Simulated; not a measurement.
# Honeycomb AlAs monolayer in a perpendicular field

What dipole does a perpendicular field induce in the honeycomb AlAs monolayer, and does the gap follow? A positive field points along +c.

Program: an electronic-structure code. Level of theory: plane-wave DFT, PBE-D3(BJ), built-in PAW. Results are calculated unless marked as measured.

## 1. Starting point

The cell holds 2 atoms: 1 As and 1 Al. Its edges and angles: a = 4.070 Å, b = 4.070 Å, c = 32.000 Å, α = 90.0°, β = 90.0°, γ = 120.0°. Vacuum lies along c.

## 2. Relaxing the slab

The starting cell is a guess, so the in-plane lattice and the atoms are relaxed first, with the slab cut off from its images along the normal.

input.yaml

```yaml
crystal:
  lattice:
    - [4.07, 0.0, 0.0]
    - [-2.035, 3.5247233934, 0.0]
    - [0.0, 0.0, 31.9999999995]
  atoms:
    - { symbol: As, position: [0.6666666667, 0.3333333333, 0.4921875] }
    - { symbol: Al, position: [0.3333333333, 0.6666666667, 0.5078125] }
  periodic: [true, true, false]
kpoints:
  mp_grid: { grid: [12, 12, 1] }
hamiltonian:
  xc: pbe
  dispersion: d3bj
scf:
  occupations: { method: fermi_dirac, width: 0.05 }
  convergence: { dr2_threshold: 1.0e-09 }
relax:
  f_tol: 0.004
  max_steps: 90
  cell: {}
output:
  write_potential: true
  write_density: true
  volumetric_format: npy
```

Started as:

```
> dft run input.yaml --threads 2 --pin off --max-ram 3072MiB --backend cpu --events-out ev --progress --plain --runs-dir out
```

Numbers of over 12 decimals in the logs are rounded to 6 here.

The program printed:

```text
Warning: relax.cell: scf.convergence.dr2_threshold = 1e-9 eV is looser than the 1.81405895691e-10 eV advised for a relaxation that steers and ends on the stress (1e-10 eV for each atom of the cell: 2, times the square of relax.cell.stress_2d_tol = 0.05 N/m over 10.5 Å (the atoms' height at the walk's start and 5 Å past either face), 4.762e-2 GPa, over a crystal's default 0.05). What an SCF threshold leaves in a stress goes as its square root, and in the free energy as the threshold itself, and one threshold admits the most on a small cell: [figures from the program's tests cut] Set scf.convergence.dr2_threshold to 1.81405895691e-10 eV or tighter. [rest of the remark cut]
Engine: dft, x86_64-unknown-linux-gnu
Pseudopotentials: kind: paw
Pseudopotential: As, paw, valence charge 15, recommended cutoff 420 eV (normal), As.paw
Pseudopotential: Al, paw, valence charge 3, recommended cutoff 420 eV (normal), Al.paw
Functional definition: PBE
  parameter kappa = 0.804
  parameter beta = 0.066725
  exchange = pbe_x(kappa = kappa, mu = beta*pi^2/3)
  correlation = pbe_c(beta = beta)
Crystal: 2 atoms, lattice volume = 459.060 Å³
Basis set: ecut = 420 eV, 8963 PW (Γ), exchange–correlation on 60×60×432 points (8 copies of the dense FFT grid, shifted against one another)
Bands: 13, of which v1, the nominal top of the filled ones, is band 9 counted from 1 (8 counted from 0)
Symmetry: 6 space group operations
Space group: P3m1 (ITA 156), of the structure as read, at distance tolerance 7.7e-5 Å
k-points: 19 of 144 (time reversal used)
Non-local potential: As, projectors of the file, l = 0: 2, l = 1: 2, l = 2: 3, l = 3: 1
Non-local potential: Al, projectors of the file, l = 0: 2, l = 1: 2, l = 2: 1
PAW form: soft (Blöchl's): semilocal exchange-correlation on the pseudo side does not see the compensation charge
PAW one-centre angular grid: As, 590 points (default); XC on 64 Gauss nodes
PAW one-centre angular grid: Al, 110 points (default); XC on 64 Gauss nodes
Initial density: superposition of atomic densities (neutral atoms: chi_scale 0, normalization atom), corrected by the library's trained network
Initial wavefunctions: pseudopotential atomic-orbital guess
Functional: x = pbe(κ = 0.804, μ = 0.219515), c = pbe(β = 0.066725)
SCF iter   1: F=—  HF=-5393.858984 eV  |F-HF|=—  |Δ(HF+E_count)|=         —  Δρ=1.35e-3  dr2=1.42e-2  ethr=1.77e-3  ⟨swp⟩=9.4  Hψ=2074  notcnv=0
preconditioner: auto → none  [insulator: Δε(μ)=1.685 eV  Ē_g=8.467 eV  σ=0.050 eV  W_gap=1.00  n_scr=16 (ndim 8)  ℏωp=4.9 eV  f_vac=0.834  D(μ)=0.00/eV (n_scr^D=0)  ε∞_Penn≈1.3]
SCF iter   2: F=—  HF=-5393.860843 eV  |F-HF|=—  |Δ(HF+E_count)|=   1.86e-3  Δρ=6.17e-4  dr2=5.35e-3  ethr=7.91e-5  ⟨swp⟩=3.4  Hψ=609  notcnv=0
SCF iter   3: F=—  HF=-5393.861851 eV  |F-HF|=—  |Δ(HF+E_count)|=   1.01e-3  Δρ=3.95e-4  dr2=5.02e-3  ethr=2.97e-5  ⟨swp⟩=3.3  Hψ=465  notcnv=0
SCF iter   4: F=—  HF=-5393.861282 eV  |F-HF|=—  |Δ(HF+E_count)|=   5.68e-4  Δρ=1.38e-4  dr2=1.05e-4  ethr=2.79e-5  ⟨swp⟩=2.5  Hψ=380  notcnv=0
SCF iter   5: F=—  HF=-5393.861409 eV  |F-HF|=—  |Δ(HF+E_count)|=   1.27e-4  Δρ=4.46e-5  dr2=6.82e-6  ethr=5.86e-7  ⟨swp⟩=3.2  Hψ=444  notcnv=0
SCF iter   6: F=—  HF=-5393.861420 eV  |F-HF|=—  |Δ(HF+E_count)|=   1.14e-5  Δρ=5.32e-6  dr2=1.66e-7  ethr=3.79e-8  ⟨swp⟩=2.9  Hψ=463  notcnv=0
SCF iter   7: F=—  HF=-5393.861435 eV  |F-HF|=—  |Δ(HF+E_count)|=   1.49e-5  Δρ=1.84e-6  dr2=1.70e-8  ethr=9.21e-10  ⟨swp⟩=2.9  Hψ=483  notcnv=0
SCF iter   8: F=-5393.861435 eV  HF=-5393.861435 eV  |F-HF|=6.01e-10  |Δ(HF+E_count)|=   3.15e-8  Δρ=2.40e-7  dr2=4.76e-10  ethr=5.56e-12  ⟨swp⟩=10.2  Hψ=1836  notcnv=0
SCF 1 converged in 8 iterations: F = -5393.861435 eV  dr2 = 4.76e-10
  greatest PAW one-centre occupation: 0.999 electrons in one spin orbital (limit 2), on the As atom at site 0 (counted from 0), in its partial waves of l = 2
relax step   1: F+E_penalty+E_count = -5393.86143530 eV  Δ(F+E_penalty+E_count) = +0.000e0 eV  max|allowed force component| = 1.145e-1 eV/Å  Δτ_max = 0.0000 Å  P = -0.764 N/m  Ω = 459.060 Å³  fix = [c, alpha, beta]  reactions: c +0.000 N/m  (8 SCF iters, accepted)
Crystal: 2 atoms, lattice volume = 454.988 Å³
Basis set: ecut = 420 eV, 8903 PW (Γ), exchange–correlation on 60×60×432 points (8 copies of the dense FFT grid, shifted against one another)
Initial density: handed on by an earlier stage of this run
Initial wavefunctions: those handed on with the density
iter 1 solved again at ethr=2.81e-6 eV; its pass at ethr=3.10e-3 eV (dr2=5.07e-4 eV) is discarded
SCF iter   1: F=—  HF=-5393.867632 eV  |F-HF|=—  |Δ(HF+E_count)|=         —  Δρ=2.54e-4  dr2=4.99e-4  ethr=2.81e-6  ⟨swp⟩=3.0  Hψ=1951  notcnv=0
preconditioner: auto → none  [insulator: Δε(μ)=1.767 eV  Ē_g=8.618 eV  σ=0.050 eV  W_gap=1.00  n_scr=16 (ndim 8)  ℏωp=4.9 eV  f_vac=0.831  D(μ)=0.00/eV (n_scr^D=0)  ε∞_Penn≈1.3]
SCF iter   2: F=—  HF=-5393.867480 eV  |F-HF|=—  |Δ(HF+E_count)|=   1.52e-4  Δρ=9.09e-5  dr2=3.92e-5  ethr=2.77e-6  ⟨swp⟩=2.4  Hψ=334  notcnv=0
SCF iter   3: F=—  HF=-5393.867462 eV  |F-HF|=—  |Δ(HF+E_count)|=   1.80e-5  Δρ=4.56e-5  dr2=3.32e-5  ethr=2.18e-7  ⟨swp⟩=3.6  Hψ=500  notcnv=0
SCF iter   4: F=—  HF=-5393.867460 eV  |F-HF|=—  |Δ(HF+E_count)|=   1.85e-6  Δρ=2.47e-5  dr2=1.63e-5  ethr=1.84e-7  ⟨swp⟩=2.2  Hψ=308  notcnv=0
SCF iter   5: F=—  HF=-5393.867457 eV  |F-HF|=—  |Δ(HF+E_count)|=   2.52e-6  Δρ=9.92e-6  dr2=1.43e-6  ethr=9.04e-8  ⟨swp⟩=2.1  Hψ=288  notcnv=0
SCF iter   6: F=—  HF=-5393.867471 eV  |F-HF|=—  |Δ(HF+E_count)|=   1.36e-5  Δρ=2.25e-6  dr2=7.32e-8  ethr=7.95e-9  ⟨swp⟩=2.1  Hψ=313  notcnv=0
SCF iter   7: F=—  HF=-5393.867471 eV  |F-HF|=—  |Δ(HF+E_count)|=   2.54e-9  Δρ=3.80e-7  dr2=1.17e-9  ethr=4.07e-10  ⟨swp⟩=2.4  Hψ=329  notcnv=0
SCF iter   8: F=-5393.867471 eV  HF=-5393.867471 eV  |F-HF|=1.46e-11  |Δ(HF+E_count)|=  2.78e-10  Δρ=3.85e-8  dr2=5.42e-12  ethr=5.56e-12  ⟨swp⟩=11.5  Hψ=1608  notcnv=0
SCF 2 converged in 8 iterations: F = -5393.867471 eV  dr2 = 5.42e-12
relax step   2: F+E_penalty+E_count = -5393.86747097 eV  Δ(F+E_penalty+E_count) = -6.036e-3 eV  max|allowed force component| = 5.950e-2 eV/Å  Δτ_max = 0.0086 Å  P = -0.355 N/m  Ω = 454.988 Å³  energy of the carried Pulay correction = +7.282e-5 eV  fix = [c, alpha, beta]  reactions: c -0.000 N/m  (8 SCF iters, accepted)
Crystal: 2 atoms, lattice volume = 451.565 Å³
Basis set: ecut = 420 eV, 8867 PW (Γ), exchange–correlation on 60×60×432 points (8 copies of the dense FFT grid, shifted against one another)
iter 1 solved again at ethr=2.33e-6 eV; its pass at ethr=3.10e-3 eV (dr2=4.19e-4 eV) is discarded
SCF iter   1: F=—  HF=-5393.869395 eV  |F-HF|=—  |Δ(HF+E_count)|=         —  Δρ=2.36e-4  dr2=4.07e-4  ethr=2.33e-6  ⟨swp⟩=2.9  Hψ=1963  notcnv=0
preconditioner: auto → none  [insulator: Δε(μ)=1.818 eV  Ē_g=8.671 eV  σ=0.050 eV  W_gap=1.00  n_scr=16 (ndim 8)  ℏωp=4.9 eV  f_vac=0.832  D(μ)=0.00/eV (n_scr^D=0)  ε∞_Penn≈1.3]
SCF iter   2: F=—  HF=-5393.869277 eV  |F-HF|=—  |Δ(HF+E_count)|=   1.18e-4  Δρ=8.52e-5  dr2=2.61e-5  ethr=2.26e-6  ⟨swp⟩=2.3  Hψ=353  notcnv=0
SCF iter   3: F=—  HF=-5393.869255 eV  |F-HF|=—  |Δ(HF+E_count)|=   2.24e-5  Δρ=3.42e-5  dr2=6.81e-6  ethr=1.45e-7  ⟨swp⟩=3.2  Hψ=485  notcnv=0
SCF iter   4: F=—  HF=-5393.869259 eV  |F-HF|=—  |Δ(HF+E_count)|=   3.84e-6  Δρ=1.65e-5  dr2=1.04e-5  ethr=3.78e-8  ⟨swp⟩=2.5  Hψ=318  notcnv=0
SCF iter   5: F=—  HF=-5393.869257 eV  |F-HF|=—  |Δ(HF+E_count)|=   1.62e-6  Δρ=5.79e-6  dr2=2.59e-7  ethr=3.78e-8  ⟨swp⟩=2.2  Hψ=296  notcnv=0
SCF iter   6: F=—  HF=-5393.869270 eV  |F-HF|=—  |Δ(HF+E_count)|=   1.28e-5  Δρ=1.20e-6  dr2=4.93e-9  ethr=1.44e-9  ⟨swp⟩=2.9  Hψ=350  notcnv=0
SCF iter   7: F=-5393.869270 eV  HF=-5393.869270 eV  |F-HF|=1.82e-12  |Δ(HF+E_count)|=   6.30e-9  Δρ=2.09e-7  dr2=2.81e-10  ethr=5.56e-12  ⟨swp⟩=11.7  Hψ=1595  notcnv=0
SCF 3 converged in 7 iterations: F = -5393.869270 eV  dr2 = 2.81e-10
relax step   3: F+E_penalty+E_count = -5393.86926989 eV  Δ(F+E_penalty+E_count) = -1.799e-3 eV  max|allowed force component| = 6.769e-3 eV/Å  Δτ_max = 0.0098 Å  P = +0.031 N/m  Ω = 451.565 Å³  energy of the carried Pulay correction = +1.345e-4 eV  fix = [c, alpha, beta]  reactions: c +0.000 N/m  (7 SCF iters, accepted)
[...]
relax step   4: F+E_penalty+E_count = -5393.86929674 eV  Δ(F+E_penalty+E_count) = -2.686e-5 eV  max|allowed force component| = 4.226e-3 eV/Å  Δτ_max = 0.0017 Å  P = +0.011 N/m  Ω = 451.907 Å³  energy of the carried Pulay correction = +1.284e-4 eV  fix = [c, alpha, beta]  reactions: c +0.000 N/m  (6 SCF iters, accepted)
[...]
relax step   5: F+E_penalty+E_count = -5393.86930389 eV  Δ(F+E_penalty+E_count) = -7.143e-6 eV  max|allowed force component| = 1.490e-4 eV/Å  Δτ_max = 0.0022 Å  P = -0.000 N/m  Ω = 452.180 Å³  energy of the carried Pulay correction = +1.234e-4 eV  fix = [c, alpha, beta]  reactions: c -0.000 N/m  (6 SCF iters, accepted)
Basis set: ecut = 420 eV, 8867 PW (Γ), exchange–correlation on 54×54×432 points (8 copies of the dense FFT grid, shifted against one another)
Initial wavefunctions: pseudopotential atomic-orbital guess (no wavefunctions were taken with the density)
iter 1 solved again at ethr=4.97e-7 eV; its pass at ethr=3.10e-3 eV (dr2=8.95e-5 eV) is discarded
SCF iter   1: F=—  HF=-5393.869173 eV  |F-HF|=—  |Δ(HF+E_count)|=         —  Δρ=3.34e-6  dr2=1.17e-8  ethr=4.97e-7  ⟨swp⟩=5.7  Hψ=3108  notcnv=0
eigensolver tolerance schedule: the retry pair's looser diagonalisation over-reported the residual by 7646.33 of it (diagonalisation noise at an unbounded share of the residual, at the tolerance the schedule requests for it); recorded, not acted on — ethr = c·dr2/N_el stays at c = 1.0e-1
preconditioner: auto → none  [insulator: Δε(μ)=1.798 eV  Ē_g=8.665 eV  σ=0.050 eV  W_gap=1.00  n_scr=16 (ndim 8)  ℏωp=4.9 eV  f_vac=0.832  D(μ)=0.00/eV (n_scr^D=0)  ε∞_Penn≈1.3]
SCF iter   2: F=—  HF=-5393.869188 eV  |F-HF|=—  |Δ(HF+E_count)|=   1.56e-5  Δρ=1.80e-6  dr2=6.64e-9  ethr=6.50e-11  ⟨swp⟩=4.6  Hψ=688  notcnv=0
SCF iter   3: F=—  HF=-5393.869188 eV  |F-HF|=—  |Δ(HF+E_count)|=   1.94e-8  Δρ=9.07e-7  dr2=1.44e-8  ethr=3.69e-11  ⟨swp⟩=2.2  Hψ=337  notcnv=0
SCF iter   4: F=-5393.869188 eV  HF=-5393.869188 eV  |F-HF|=7.55e-10  |Δ(HF+E_count)|=  8.20e-10  Δρ=4.57e-7  dr2=7.30e-10  ethr=5.56e-12  ⟨swp⟩=14.3  Hψ=2042  notcnv=0
SCF 6 converged in 4 iterations: F = -5393.869188 eV  dr2 = 7.30e-10
relax step   6: F+E_penalty+E_count = -5393.86918828 eV  Δ(F+E_penalty+E_count) = +1.156e-4 eV  max|allowed force component| = 1.486e-4 eV/Å  Δτ_max = 0.0000 Å  P = -0.002 N/m  Ω = 452.180 Å³  fix = [c, alpha, beta]  reactions: c -0.000 N/m  stress off target by 1.74e-3 N/m on what of the cell is left free  SCF on the basis re-selected at this cell (its energy is not comparable with the rows above)  (4 SCF iters)
basis re-selected at this cell: Δ(F+E_penalty+E_count) = +1.156e-4 eV, ΔP = -0.001 N/m vs the last step (what re-selecting the basis moved, of the pressure what is left beyond the Pulay correction that the steps carried, after the strain that the cell walked since its last selection, with what the two solves' SCF thresholds leave and, on support functions, any second-order correction that the steps lacked; it is no measure of the basis error at this ecutwfc). The dense FFT grid was sized anew with the basis: this SCF ran on 27×27×216 points, the steps before it on 30×30×216, so part of this shift can come from that change (see relax.cell in the input reference). [rest of the remark cut]
SCF converged after 4 iterations
Free energy (F): -5393.869188 eV
Harris-Foulkes:  -5393.869188 eV  (|F-HF|=7.55e-10)
Internal energy: -5393.869188 eV  (E = F + TS)
E sigma→0 (E₀):  -5393.869188 eV
Fermi energy:    -4.265152 eV
--- Per-component energies (eV) ---
  E_band       = -468.782261
  E_kinetic    = 124.295482
  E_local      = -17360.789784  (includes V_loc(G=0)·N_el)
  E_nonlocal   = -659.825175
  E_hartree    = 8652.911033
  E_xc         = -117.522568
  E_vxc        = -106.214357  (∫ρ·V_xc dr)
  E_paw        = -2302.831554  (= ΣΔE_a)
  E_vpaw       = 227.928626  (= ΣTr[D̂ρ^β])
  E_aug_tail   = 0.000006  (compensation charges beyond the density's cutoff)
  E_ewald      = 6270.156320
  E_disp       = -0.262948  (pairwise vdW)
  E_smearing   = -0.000000  (= −TS)
  E_closure    = -0.000000  (closes the sum)
  Σ components = -5393.869188   (vs F -5393.869188, Δ=0.00e0)
--- Forces (eV/Å), atoms counted from 1 ---
  atom   1  As     0.00000000     0.00000000     0.00015518
  atom   2  Al     0.00000000    -0.00000000    -0.00014204
  max |Σ_I F_I| component: 1.31e-5 eV/Å
--- 2D stress c σ (N/m, compression-positive) ---
       -0.001740      -0.000000      -0.000000
       -0.000000      -0.001740       0.000000
       -0.000000       0.000000      -0.000000
  P = ½ c Tr σ = -0.0017 N/m
--- Band table (eV; the first three rows and the last of 19) ---
  k-point 0: bands = [... 5 lower, -16.0708, -7.2555, -5.7291, -5.7291, -3.3950, -1.4762, -0.4116, -0.4116]
  k-point 1: bands = [... 5 lower, -16.0149, -7.2317, -6.2612, -5.8294, -2.9502, -1.3566, -0.5081, -0.2007]
  k-point 2: bands = [... 5 lower, -15.8530, -7.5830, -6.7675, -6.0743, -2.4545, -1.3148, -0.2266, 0.0841]
  k-point 18: bands = [... 5 lower, -14.7770, -10.1082, -8.3976, -5.1935, -3.0328, -0.1759, 1.1849, 1.8150]
  the weakly bound empty levels are not read free of the cell's end (no_gap_told)
--- Relaxed structure (5 steps of the walk, 5 accepted, 1 SCFs on fresh bases) ---
  F+E_penalty+E_count = -5393.86918828 eV   max|allowed force component| = 1.486e-4 eV/Å   (the final SCF, on the basis selected at the relaxed cell)
  cell:  # Å, volume = 452.1798 Å³
    - [4.039385, -2.2659530103503642e-18, 0]
    - [-2.019693, 3.498210, 0]
    - [0, 0, 31.9999999995]
  atoms:
    - { symbol: As, position: [0.666667, 0.333333, 0.492884] }
    - { symbol: Al, position: [0.333333, 0.666667, 0.507116] }
```

Run time: 18 s. Hardware: 2 threads of Intel Xeon 6975P-C (Granite Rapids), shared host; peak memory 0.64 GiB; 35 s of CPU time.

The steps of the relaxation:

```csv
step,energy less that of the first step (eV),largest force component (eV/Å),volume (Å³)
1,0.0000,0.1145,459.06
2,-0.0060,0.0595,454.99
3,-0.0078,0.0068,451.56
4,-0.0079,0.0042,451.91
5,-0.0079,0.0001,452.18
6*,-0.0078,0.0001,452.18
```

Relaxation steps marked * repeat the geometry before them on a plane-wave basis chosen anew for their cell, so energy and pressure can jump there.

Forces are held to the 6 operations that the run works with; a distortion that breaks them can't arise in this run.

```csv
cell as run,before,after,change
a (Å),4.070,4.039,-0.8 %
b (Å),4.070,4.039,-0.8 %
```

The atoms that moved most (Å, along periodic axes as changes of fractional coordinates times the final cell, across vacuum about the mean position):

```csv
atom,dx,dy,dz,length
As1,0.000,0.000,0.022,0.022
Al2,0.000,0.000,-0.022,0.022
```

The relaxed structure:

```cif
data_structure
_symmetry_space_group_name_H-M 'P 1'
_symmetry_Int_Tables_number 1
_cell_length_a 4.0394
_cell_length_b 4.0394
_cell_length_c 32.0000
_cell_angle_alpha 90.000
_cell_angle_beta 90.000
_cell_angle_gamma 120.000
_cell_volume 452.18
loop_
_atom_site_label
_atom_site_type_symbol
_atom_site_fract_x
_atom_site_fract_y
_atom_site_fract_z
_atom_site_occupancy
As1 As 0.66667 0.33333 0.49288 1
Al2 Al 0.33333 0.66667 0.50712 1
```

The lattice constant a goes from 4.070 to 4.039 Å.

(Part 1 of 2 ends here.)

[Logs are printed without paths, hosts, clocks, repeated set-up lines and the standing remarks that a program may print on its own settings, such as how far it seeks lower states.]

[Hosts, paths, dates, database ids (printed as entryN), source tags and the programs' standing remarks are cut or masked in the printed files.]

[Maps of the electrostatic potential energy from the program leave out the sawtooth potential of an applied field or a dipole correction, so their vacuum need not be flat; planar profiles and work functions include it.]
